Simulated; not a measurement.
# B on Rh(100): change of the work function, part 2 of 5

Aim: the work function of Rh(100) at several coverages of B (bridge site), and the dipole that each adsorbate carries.

Plane-wave DFT, RPBE, built-in PAW (the session's first sound run).

So far, work function, upper face (eV): step 2 (the clean slab) 4.90.

**3. The covered slab, k-mesh 4×4×1, coverage 0.111 ML**

System of this step: BRh36 (B/Rh(100)). The cell holds 37 atoms: 36 Rh and 1 B. Its edges and angles: a = 8.061 Å, b = 8.061 Å, c = 25.570 Å, α = 90.0°, β = 90.0°, γ = 90.0°. Vacuum lies along c.

The clean slab as it ended is repeated in the plane and the adsorbate is set on one face; the cell's size fixes the coverage, and the k-mesh shrinks with it to keep the sampling density about even. Adsorbate and upper layers relax, since the dipole depends on the height.

The input, input.yaml:

```yaml
crystal:
  lattice:
    - [8.0610173055, 0.0, 0.0]
    - [0.0, 8.0610173055, 0.0]
    - [0.0, 0.0, 25.5700982529]
  atoms:
    - { symbol: Rh, position: [0.1666666667, 0.1666666667, 0.3519736182] }
    - { symbol: Rh, position: [0.0, 0.0, 0.4262791599] }
    - { symbol: Rh, position: [0.1666666667, 0.1666666667, 0.5029707461] }
    - { symbol: Rh, position: [0.0, 0.0, 0.5769548638] }
    - { symbol: Rh, position: [0.1666666667, 0.5, 0.3519736182] }
    - { symbol: Rh, position: [0.0, 0.3333333333, 0.4262791599] }
    - { symbol: Rh, position: [0.1666666667, 0.5, 0.5029707461] }
    - { symbol: Rh, position: [0.0, 0.3333333333, 0.5769548638] }
    - { symbol: Rh, position: [0.1666666667, 0.8333333333, 0.3519736182] }
    - { symbol: Rh, position: [0.0, 0.6666666667, 0.4262791599] }
    - { symbol: Rh, position: [0.1666666667, 0.8333333333, 0.5029707461] }
    - { symbol: Rh, position: [0.0, 0.6666666667, 0.5769548638] }
    - { symbol: Rh, position: [0.5, 0.1666666667, 0.3519736182] }
    - { symbol: Rh, position: [0.3333333333, 0.0, 0.4262791599] }
    - { symbol: Rh, position: [0.5, 0.1666666667, 0.5029707461] }
    - { symbol: Rh, position: [0.3333333333, 0.0, 0.5769548638] }
    - { symbol: Rh, position: [0.5, 0.5, 0.3519736182] }
    - { symbol: Rh, position: [0.3333333333, 0.3333333333, 0.4262791599] }
    - { symbol: Rh, position: [0.5, 0.5, 0.5029707461] }
    - { symbol: Rh, position: [0.3333333333, 0.3333333333, 0.5769548638] }
    - { symbol: Rh, position: [0.5, 0.8333333333, 0.3519736182] }
    - { symbol: Rh, position: [0.3333333333, 0.6666666667, 0.4262791599] }
    - { symbol: Rh, position: [0.5, 0.8333333333, 0.5029707461] }
    - { symbol: Rh, position: [0.3333333333, 0.6666666667, 0.5769548638] }
    - { symbol: Rh, position: [0.8333333333, 0.1666666667, 0.3519736182] }
    - { symbol: Rh, position: [0.6666666667, 0.0, 0.4262791599] }
    - { symbol: Rh, position: [0.8333333333, 0.1666666667, 0.5029707461] }
    - { symbol: Rh, position: [0.6666666667, 0.0, 0.5769548638] }
    - { symbol: Rh, position: [0.8333333333, 0.5, 0.3519736182] }
    - { symbol: Rh, position: [0.6666666667, 0.3333333333, 0.4262791599] }
    - { symbol: Rh, position: [0.8333333333, 0.5, 0.5029707461] }
    - { symbol: Rh, position: [0.6666666667, 0.3333333333, 0.5769548638] }
    - { symbol: Rh, position: [0.8333333333, 0.8333333333, 0.3519736182] }
    - { symbol: Rh, position: [0.6666666667, 0.6666666667, 0.4262791599] }
    - { symbol: Rh, position: [0.8333333333, 0.8333333333, 0.5029707461] }
    - { symbol: Rh, position: [0.6666666667, 0.6666666667, 0.5769548638] }
    - { symbol: B, position: [0.1666666667, 0.0, 0.6480263818] }
kpoints:
  mp_grid: { grid: [4, 4, 1] }
hamiltonian:
  xc: rpbe
scf:
  occupations: { method: fermi_dirac, width: 0.1 }
  convergence: { dr2_threshold: 1.0e-08 }
efield:
  axis: 3
  dipole_correction: true
  ramp_position: 0.97
  ramp_width: 0.06
relax:
  f_tol: 0.02
  max_steps: 60
  constraints:
    - { sites: [0, 1, 4, 5, 8, 9, 12, 13, 16, 17, 20, 21, 24, 25, 28, 29, 32, 33] }
output:
  bader: true
  write_potential: true
  write_density: true
  volumetric_format: npy
```

Command:

```
> dft run input.yaml --threads 4 --pin off --max-ram 12288MiB --backend cpu --events-out ev --progress --plain --runs-dir out
```

Numbers of over 12 decimals in the logs are rounded to 6 here.

Log:

```text
[...]
Crystal: 37 atoms, lattice volume = 1661.545 Å³
Basis set: ecut = 420 eV, 32509 PW (Γ), exchange–correlation on 108×108×360 points (8 copies of the dense FFT grid, shifted against one another)
Bands: 369, of which v1, the nominal top of the filled ones, is band 308 counted from 1 (307 counted from 0)
Symmetry: 4 space group operations
[...]
k-points: 9 of 16
[...]
SCF iter   1: F=—  HF=-230911.832876 eV  |F-HF|=—  |Δ(HF+E_count)|=         —  Δρ=5.54e-3  dr2=6.70e-1  ethr=1.77e-3  p=-0.104 e·Å  D=-1.13e-2 V/Å  ΔV_dip=0.29 eV  dr2_dipole=2.97e-2  V_vac-E_F(+/−)=4.97/4.68 eV  ⟨swp⟩=11.3  Hψ=13152  notcnv=0  defer=117
[...]
SCF iter  11: F=-230911.842562 eV  HF=-230911.842562 eV  |F-HF|=2.14e-8  |Δ(HF+E_count)|=   7.11e-8  Δρ=2.91e-7  dr2=1.16e-9  ethr=1.63e-12  p=-0.077 e·Å  D=-8.37e-3 V/Å  ΔV_dip=0.21 eV  dr2_dipole=5.22e-15  V_vac-E_F(+/−)=5.12/4.90 eV  ⟨swp⟩=9.6  Hψ=22184  notcnv=0
SCF 1 converged in 11 iterations: F = -230911.842562 eV  dr2 = 1.16e-9
[...]
relax step   1: F+E_penalty+E_count = -230911.84256173 eV  Δ(F+E_penalty+E_count) = +0.000e0 eV  max|allowed force component| = 3.257e0 eV/Å  Δτ_max = 0.0000 Å  (11 SCF iters, accepted)
[...]
SCF iter  11: F=-230912.635434 eV  HF=-230912.635434 eV  |F-HF|=2.92e-8  |Δ(HF+E_count)|=   1.20e-7  Δρ=2.64e-7  dr2=1.27e-9  ethr=1.63e-12  p=-0.062 e·Å  D=-6.78e-3 V/Å  ΔV_dip=0.17 eV  dr2_dipole=6.78e-11  V_vac-E_F(+/−)=5.08/4.91 eV  ⟨swp⟩=9.6  Hψ=21702  notcnv=0
SCF 2 converged in 11 iterations: F = -230912.635434 eV  dr2 = 1.27e-9
[...]
relax step   2: F+E_penalty+E_count = -230912.63543385 eV  Δ(F+E_penalty+E_count) = -7.929e-1 eV  max|allowed force component| = 2.212e0 eV/Å  Δτ_max = 0.1948 Å  (11 SCF iters, accepted)
[...]
SCF iter  11: F=-230912.822038 eV  HF=-230912.822038 eV  |F-HF|=2.89e-8  |Δ(HF+E_count)|=   7.66e-8  Δρ=3.11e-7  dr2=2.07e-9  ethr=1.63e-12  p=-0.066 e·Å  D=-7.23e-3 V/Å  ΔV_dip=0.18 eV  dr2_dipole=1.14e-11  V_vac-E_F(+/−)=5.09/4.90 eV  ⟨swp⟩=9.2  Hψ=21317  notcnv=0
SCF 3 converged in 11 iterations: F = -230912.822038 eV  dr2 = 2.07e-9
[...]
relax step   3: F+E_penalty+E_count = -230912.82203788 eV  Δ(F+E_penalty+E_count) = -1.866e-1 eV  max|allowed force component| = 1.345e0 eV/Å  Δτ_max = 0.1554 Å  (11 SCF iters, accepted)
[...]
relax step   4: F+E_penalty+E_count = -230912.87988739 eV  Δ(F+E_penalty+E_count) = -5.785e-2 eV  max|allowed force component| = 1.490e0 eV/Å  Δτ_max = 0.1944 Å  (11 SCF iters, accepted)
[...]
relax step   5: F+E_penalty+E_count = -230912.95788808 eV  Δ(F+E_penalty+E_count) = -7.800e-2 eV  max|allowed force component| = 9.230e-2 eV/Å  Δτ_max = 0.0772 Å  (10 SCF iters, accepted)
SCF iter   1: F=—  HF=-230912.959342 eV  |F-HF|=—  |Δ(HF+E_count)|=         —  Δρ=3.73e-4  dr2=2.54e-3  ethr=6.29e-6  p=-0.053 e·Å  D=-5.82e-3 V/Å  ΔV_dip=0.15 eV  dr2_dipole=8.06e-6  V_vac-E_F(+/−)=5.05/4.90 eV  ⟨swp⟩=3.1  Hψ=5363  notcnv=0  defer=148
[...]
SCF iter   8: F=-230912.958842 eV  HF=-230912.958842 eV  |F-HF|=3.69e-8  |Δ(HF+E_count)|=   7.53e-8  Δρ=2.62e-7  dr2=1.75e-9  ethr=1.63e-12  p=-0.054 e·Å  D=-5.89e-3 V/Å  ΔV_dip=0.15 eV  dr2_dipole=6.72e-12  V_vac-E_F(+/−)=5.06/4.90 eV  ⟨swp⟩=10.1  Hψ=22730  notcnv=0
SCF 6 converged in 8 iterations: F = -230912.958842 eV  dr2 = 1.75e-9
relax step   6: F+E_penalty+E_count = -230912.95884194 eV  Δ(F+E_penalty+E_count) = -9.539e-4 eV  max|allowed force component| = 7.349e-3 eV/Å  Δτ_max = 0.0075 Å  (8 SCF iters, accepted)
NSCF: frozen V_eff on 9 k-points
the search or the solves at the SCF's close seem to have found levels that the self-consistency loop had missed (the run counts 1). By its estimate they hold under 1e-12 electrons; where the run keeps them, the occupations were computed again with them
SCF converged after 8 iterations
Free energy (F): -230912.958842 eV
[...]
Internal energy: -230910.710758 eV  (E = F + TS)
E sigma→0 (E₀):  -230911.834800 eV
Entropy (-TS):   -2.248084 eV (-60.759 meV/atom)
Fermi energy:    3.258907 eV
Dipole field:    D = -0.005892 V/Å  (p = -0.054103 e·Å, saw-weighted, corrected)
Work function:   Φ+ = 5.0551 eV   Φ− = 4.9045 eV
[...]
--- Forces (eV/Å), atoms counted from 1 ---
  atom   1  Rh     0.00000000    -0.01428240     0.06261283
  atom   2  Rh     0.03596499     0.00000000    -0.01610550
  atom   3  Rh     0.00000000     0.00002936    -0.00163604
  atom   4  Rh     0.00734879     0.00000000    -0.00037082
  atom   5  Rh     0.00000000     0.00000000     0.06911236
  atom   6  Rh     0.01595042    -0.01553501    -0.05035612
  atom   7  Rh     0.00000000     0.00000000     0.00203082
  atom   8  Rh    -0.00384827     0.00302714    -0.00138630
  atom   9  Rh     0.00000000     0.01428240     0.06261283
  atom  10  Rh     0.01595042     0.01553501    -0.05035612
  atom  11  Rh     0.00000000    -0.00002936    -0.00163604
  atom  12  Rh    -0.00384827    -0.00302714    -0.00138630
  atom  13  Rh     0.00166888    -0.00816998     0.06155141
  atom  14  Rh    -0.03596499     0.00000000    -0.01610550
  atom  15  Rh    -0.00000272    -0.00378659     0.00186131
  atom  16  Rh    -0.00734879     0.00000000    -0.00037082
  atom  17  Rh    -0.00527596     0.00000000     0.16753183
  atom  18  Rh    -0.01595042    -0.01553501    -0.05035612
  atom  19  Rh    -0.00268676     0.00000000    -0.00176835
  atom  20  Rh     0.00384827     0.00302714    -0.00138630
  atom  21  Rh     0.00166888     0.00816998     0.06155141
  atom  22  Rh    -0.01595042     0.01553501    -0.05035612
  atom  23  Rh    -0.00000272     0.00378659     0.00186131
  atom  24  Rh     0.00384827    -0.00302714    -0.00138630
  atom  25  Rh    -0.00166888    -0.00816998     0.06155141
  atom  26  Rh     0.00000000     0.00000000    -0.00927382
  atom  27  Rh     0.00000272    -0.00378659     0.00186131
  atom  28  Rh     0.00000000     0.00000000    -0.00175506
  atom  29  Rh     0.00527596     0.00000000     0.16753183
  atom  30  Rh     0.00000000     0.13692795    -0.26472830
  atom  31  Rh     0.00268676     0.00000000    -0.00176835
  atom  32  Rh     0.00000000     0.00267517     0.00079844
  atom  33  Rh    -0.00166888     0.00816998     0.06155141
  atom  34  Rh     0.00000000    -0.13692795    -0.26472830
  atom  35  Rh     0.00000272     0.00378659     0.00186131
  atom  36  Rh     0.00000000    -0.00267517     0.00079844
  atom  37  B      0.00000000     0.00000000     0.00053118
  max |Σ_I F_I| component: 5.11e-6 eV/Å
--- Band table (eV; the first three rows and the last of 9) ---
  k-point 0: bands = [... 304 lower, 3.1476, 3.1868, 3.1938, 3.2011, 3.2367, 3.2387, 3.2954, 3.3089, ... 57 higher]
  k-point 1: bands = [... 304 lower, 3.2001, 3.2096, 3.2228, 3.2252, 3.2436, 3.2821, 3.3078, 3.3601, ... 57 higher]
  k-point 2: bands = [... 304 lower, 3.2459, 3.2612, 3.2735, 3.2740, 3.2887, 3.2922, 3.3018, 3.3110, ... 57 higher]
  k-point 8: bands = [... 304 lower, 3.1523, 3.1543, 3.1718, 3.1751, 3.2265, 3.2335, 3.2589, 3.3546, ... 57 higher]
--- Relaxed structure (6 steps of the walk, 6 accepted, 0 SCFs on fresh bases) ---
  F+E_penalty+E_count = -230912.95884194 eV   max|allowed force component| = 7.349e-3 eV/Å
  atoms:
    - { symbol: Rh, position: [0.166667, 0.1666666667, 0.3519736182] }
    - { symbol: Rh, position: [1.6666659794015235e-11, 0.0, 0.4262791599] }
    - { symbol: Rh, position: [0.166667, 0.166505, 0.503414] }
    - { symbol: Rh, position: [-0.011172, 0.0, 0.580977] }
    - { symbol: Rh, position: [0.166667, 0.5, 0.3519736182] }
    - { symbol: Rh, position: [1.6666659794015235e-11, 0.3333333333, 0.4262791599] }
    - { symbol: Rh, position: [0.166667, 0.5, 0.502995] }
    - { symbol: Rh, position: [-3.0070416385415685e-5, 0.334244, 0.577129] }
    - { symbol: Rh, position: [0.166667, 0.833333, 0.3519736182] }
    - { symbol: Rh, position: [1.6666659794015235e-11, 0.6666666667, 0.4262791599] }
    - { symbol: Rh, position: [0.166667, 0.833495, 0.503414] }
    - { symbol: Rh, position: [-3.007041638541574e-5, 0.665756, 0.577129] }
    - { symbol: Rh, position: [0.500000, 0.1666666667, 0.3519736182] }
    - { symbol: Rh, position: [0.333333, 0.0, 0.4262791599] }
    - { symbol: Rh, position: [0.500060, 0.166729, 0.502541] }
    - { symbol: Rh, position: [0.344506, 0.0, 0.580977] }
    - { symbol: Rh, position: [0.500000, 0.5, 0.3519736182] }
    - { symbol: Rh, position: [0.333333, 0.3333333333, 0.4262791599] }
    - { symbol: Rh, position: [0.498921, 0.5, 0.503262] }
    - { symbol: Rh, position: [0.333363, 0.334244, 0.577129] }
    - { symbol: Rh, position: [0.500000, 0.833333, 0.3519736182] }
    - { symbol: Rh, position: [0.333333, 0.6666666667, 0.4262791599] }
    - { symbol: Rh, position: [0.500060, 0.833271, 0.502541] }
    - { symbol: Rh, position: [0.333363, 0.665756, 0.577129] }
    - { symbol: Rh, position: [0.833333, 0.1666666667, 0.3519736182] }
    - { symbol: Rh, position: [0.666667, 0.0, 0.4262791599] }
    - { symbol: Rh, position: [0.833273, 0.166729, 0.502541] }
    - { symbol: Rh, position: [0.666667, 0.0, 0.577162] }
    - { symbol: Rh, position: [0.833333, 0.5, 0.3519736182] }
    - { symbol: Rh, position: [0.666667, 0.3333333333, 0.4262791599] }
    - { symbol: Rh, position: [0.834413, 0.5, 0.503262] }
    - { symbol: Rh, position: [0.666667, 0.333250, 0.576539] }
    - { symbol: Rh, position: [0.833333, 0.833333, 0.3519736182] }
    - { symbol: Rh, position: [0.666667, 0.6666666667, 0.4262791599] }
    - { symbol: Rh, position: [0.833273, 0.833271, 0.502541] }
    - { symbol: Rh, position: [0.666667, 0.666750, 0.576539] }
    - { symbol: B, position: [0.166667, 0.0, 0.629954] }
--- Bader charges: 37 sites ---
  site symbol  charge [e]  shift [e]
     0     Rh     -0.0420     0.0001
     1     Rh      0.0385     0.0001
     2     Rh      0.0319     0.0000
     3     Rh     -0.2382     0.0034
     4     Rh     -0.0407     0.0001
     5     Rh      0.0427     0.0001
     6     Rh      0.0402     0.0001
     7     Rh     -0.0130     0.0001
     8     Rh     -0.0420     0.0001
     9     Rh      0.0427     0.0001
    10     Rh      0.0319     0.0000
    11     Rh     -0.0131     0.0001
    12     Rh     -0.0408     0.0001
    13     Rh      0.0385     0.0001
    14     Rh      0.0165     0.0000
    15     Rh     -0.2381     0.0034
    16     Rh     -0.0358     0.0001
    17     Rh      0.0427     0.0001
    18     Rh      0.0411     0.0001
    19     Rh     -0.0131     0.0001
    20     Rh     -0.0408     0.0001
    21     Rh      0.0427     0.0001
    22     Rh      0.0165     0.0000
    23     Rh     -0.0130     0.0001
    24     Rh     -0.0408     0.0001
    25     Rh      0.0385     0.0001
    26     Rh      0.0165     0.0000
    27     Rh     -0.0574     0.0001
    28     Rh     -0.0357     0.0001
    29     Rh      0.0429     0.0001
    30     Rh      0.0411     0.0001
    31     Rh     -0.0293     0.0001
    32     Rh     -0.0408     0.0001
    33     Rh      0.0429     0.0001
    34     Rh      0.0165     0.0000
    35     Rh     -0.0293     0.0001
    36      B      0.3796     0.0067
  estimated error of the sums over rays = 5.1e-4 e
```

Run time: 30 min. Hardware: 4 threads of Arm Neoverse V1, shared host; peak memory 9.2 GiB; 1.8 h of CPU time.

Relaxation path:

```
step  energy less that of the first step (eV)  largest force component (eV/Å)
   1                                   0.0000                          3.2574
   2                                  -0.7929                          2.2118
   3                                  -0.9795                          1.3454
   4                                  -1.0373                          1.4903
   5                                  -1.1153                          0.0923
   6                                  -1.1163                          0.0073
```

The run keeps the 4 symmetry operations that it works with, so distortions that break them were not tested.

The atoms that moved most (Å):

```
atom      dx      dy      dz  length
 B37   0.000   0.000  -0.462   0.462
 Rh4  -0.090   0.000   0.103   0.137
Rh16   0.090   0.000   0.103   0.137
Rh19  -0.009   0.000   0.007   0.011
Rh31   0.009   0.000   0.007   0.011
Rh11   0.000   0.001   0.011   0.011
 Rh3   0.000  -0.001   0.011   0.011
Rh15   0.000   0.001  -0.011   0.011
```

The relaxed structure:

```cif
data_structure
_symmetry_space_group_name_H-M 'P 1'
_symmetry_Int_Tables_number 1
_cell_length_a 8.0610
_cell_length_b 8.0610
_cell_length_c 25.5701
_cell_angle_alpha 90.000
_cell_angle_beta 90.000
_cell_angle_gamma 90.000
_cell_volume 1661.54
loop_
_atom_site_label
_atom_site_type_symbol
_atom_site_fract_x
_atom_site_fract_y
_atom_site_fract_z
_atom_site_occupancy
Rh1 Rh 0.16667 0.16667 0.35197 1
Rh2 Rh 0.00000 0.00000 0.42628 1
Rh3 Rh 0.16667 0.16650 0.50341 1
Rh4 Rh 0.98883 0.00000 0.58098 1
Rh5 Rh 0.16667 0.50000 0.35197 1
Rh6 Rh 0.00000 0.33333 0.42628 1
Rh7 Rh 0.16667 0.50000 0.50299 1
Rh8 Rh 0.99997 0.33424 0.57713 1
Rh9 Rh 0.16667 0.83333 0.35197 1
Rh10 Rh 0.00000 0.66667 0.42628 1
Rh11 Rh 0.16667 0.83350 0.50341 1
Rh12 Rh 0.99997 0.66576 0.57713 1
Rh13 Rh 0.50000 0.16667 0.35197 1
Rh14 Rh 0.33333 0.00000 0.42628 1
Rh15 Rh 0.50006 0.16673 0.50254 1
Rh16 Rh 0.34451 0.00000 0.58098 1
Rh17 Rh 0.50000 0.50000 0.35197 1
Rh18 Rh 0.33333 0.33333 0.42628 1
Rh19 Rh 0.49892 0.50000 0.50326 1
Rh20 Rh 0.33336 0.33424 0.57713 1
Rh21 Rh 0.50000 0.83333 0.35197 1
Rh22 Rh 0.33333 0.66667 0.42628 1
Rh23 Rh 0.50006 0.83327 0.50254 1
Rh24 Rh 0.33336 0.66576 0.57713 1
Rh25 Rh 0.83333 0.16667 0.35197 1
Rh26 Rh 0.66667 0.00000 0.42628 1
Rh27 Rh 0.83327 0.16673 0.50254 1
Rh28 Rh 0.66667 0.00000 0.57716 1
Rh29 Rh 0.83333 0.50000 0.35197 1
Rh30 Rh 0.66667 0.33333 0.42628 1
Rh31 Rh 0.83441 0.50000 0.50326 1
Rh32 Rh 0.66667 0.33325 0.57654 1
Rh33 Rh 0.83333 0.83333 0.35197 1
Rh34 Rh 0.66667 0.66667 0.42628 1
Rh35 Rh 0.83327 0.83327 0.50254 1
Rh36 Rh 0.66667 0.66675 0.57654 1
B37 B 0.16667 0.00000 0.62995 1
```

This step gave:

```
energy at zero smearing        : -230911.8348 eV
work function, upper face      : 5.055 eV
work function, lower face      : 4.904 eV
dipole along the normal        : -0.05410 e·Å
step between the vacuum levels : 0.1507 eV
```

Running mean over 1.9 Å of the planar mean; the ramp of the sawtooth is left out. Table of electron's electrostatic potential energy less the Fermi level by z:

```
z (Å)  electron's electrostatic potential energy less the Fermi level (eV)
    3                                                                 4.90
    4                                                                 4.90
    5                                                                 4.90
    6                                                                 4.85
    7                                                                 4.21
    8                                                                -3.72
    9                                                                -12.5
   10                                                                -13.0
   11                                                                -13.0
   12                                                                -12.4
   13                                                                -13.1
   14                                                                -12.8
   15                                                                -12.0
   16                                                                -1.37
   17                                                                 4.21
   18                                                                 4.99
   19                                                                 5.05
   20                                                                 5.05
   21                                                                 5.06
   22                                                                 5.06
```

The relaxation took 6 steps and lowered the energy by 1.1 eV; the largest force on the free atoms ends at 0.0073 eV/Å.

The covered face has 5.06 eV, +0.15 eV against the clean one; the bare back face has moved by +0.00 eV, a measure of how thin the slab is.

(Part 2 of 5 ends here.)

[Logs are printed without paths, hosts, clocks, repeated set-up lines and the standing remarks that a program may print on its own settings, such as how far it seeks lower states.]

[Hosts, paths, dates, database ids (printed as entryN), source tags and the programs' standing remarks are cut or masked in the printed files.]

[Maps of the electrostatic potential energy from the program leave out the sawtooth potential of an applied field or a dipole correction, so their vacuum need not be flat; planar profiles and work functions include it.]
